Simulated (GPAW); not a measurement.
Entries from a set of simulations; values are calculated unless marked as measured. Some values are withheld and marked by numbers in brackets.

**Screening of a field by 1T-ZnBr2 monolayer**

The cell holds 3 atoms: 2 Br and 1 Zn. Cell: a = 3.797 Å, b = 3.797 Å, c = 16.965 Å, α = 90.0°, β = 90.0°, γ = 120.0°. Vacuum lies along c.

| Item | Value |
| --- | --- |
| method | GPAW, PAW setups; slab in vacuum (and 2 further levels or steps) |
| program | GPAW 26.7.0 |
| settings of one run | mode pw, cutoff 400 eV, PBE, k mesh (12, 12), fermi-dirac smearing, smearing width 0.05 eV, nbands 160, dipole on, probe 4.8 Å, vac 7 Å |
| cost | 10 runs, 12 min in all on 1 thread of INTEL XEON PLATINUM 8581C at 2.10GHz (Emerald Rapids), shared host (the runs of this entry) |
| notes | The layer’s cell and atoms come from the relaxation; spin-orbit coupling and temperature are left out. |
| work function, both faces (Fermi level placed in the gap by the smearing) | 4.98 eV |
| ionisation energy from the upper face (highest filled level on the mesh) | 7.09 eV |
| electron affinity from the upper face (lowest empty Kohn-Sham level on the mesh) | 3.59 eV |
| dipole along the normal | -3.1e-4 e Å, near the numerical noise |
| induced dipole per field | 0.315 e Å per V/Å |
| out-of-plane polarisability per area, α/(ε0 A) | 4.57 Å |

The field induces 0.315 e Å per V/Å, a polarisable thickness α/(ε0 A) of 4.57 Å beside 2.97 Å between the outermost nuclei. A perfect conductor would give the distance between its two image planes; a dielectric of thickness t gives t(1 - 1/ε). The levels nearest the Fermi level on the mesh lie 3.50 eV apart, so the slab is gapped there: the smearing puts the Fermi level inside the gap, and from either face the ionisation energy is the work function plus 2.1 eV. Both are Kohn-Sham levels on the mesh, and semilocal gaps are too small, so the affinity tends to come out too large and the ionisation energy too small.

## Screening of a field by 1T-VO2 monolayer

The cell holds 3 atoms: 2 O and 1 V. Its edges and angles: a = 2.854 Å, b = 2.854 Å, c = 20.047 Å, α = 90.0°, β = 90.0°, γ = 120.0°. Vacuum lies along c.

- method: GPAW, PAW setups; slab in vacuum (and 2 further levels or steps)
- program: GPAW 26.7.0
- settings of one run: mode pw, cutoff 500 eV, PBE, k mesh (12, 12), fermi-dirac smearing, smearing width 0.05 eV, nbands 160, dipole on, probe 6.8 Å, vac 9 Å, collinear spin, starting moments 0 1 0 μB
- cost: 9 runs, 23 min in all on 1 thread of INTEL XEON PLATINUM 8581C at 2.10GHz (Emerald Rapids), shared host (the runs of this entry)
- notes: One magnetic start was tried; another order may lie lower. The layer’s cell and atoms come from the relaxation; spin-orbit coupling and temperature are left out.
- work function, upper and lower face: 6.629 and 6.624 eV
- dipole along the normal: -2.0e-4 e Å
- induced dipole per field: [1]
- out-of-plane polarisability per area, α/(ε0 A): 3.13 Å

Q: Give the missing entries.

[1] induced dipole per field (1T-VO2 monolayer): 0.122 e Å per V/Å. The field induces 0.122 e Å per V/Å, a polarisable thickness α/(ε0 A) of 3.13 Å beside 2.05 Å between the outermost nuclei. A perfect conductor would give the distance between its two image planes; a dielectric of thickness t gives t(1 - 1/ε).

[Hosts, paths, dates, database ids (printed as entryN), source tags and the programs' standing remarks are cut or masked in the printed files.]
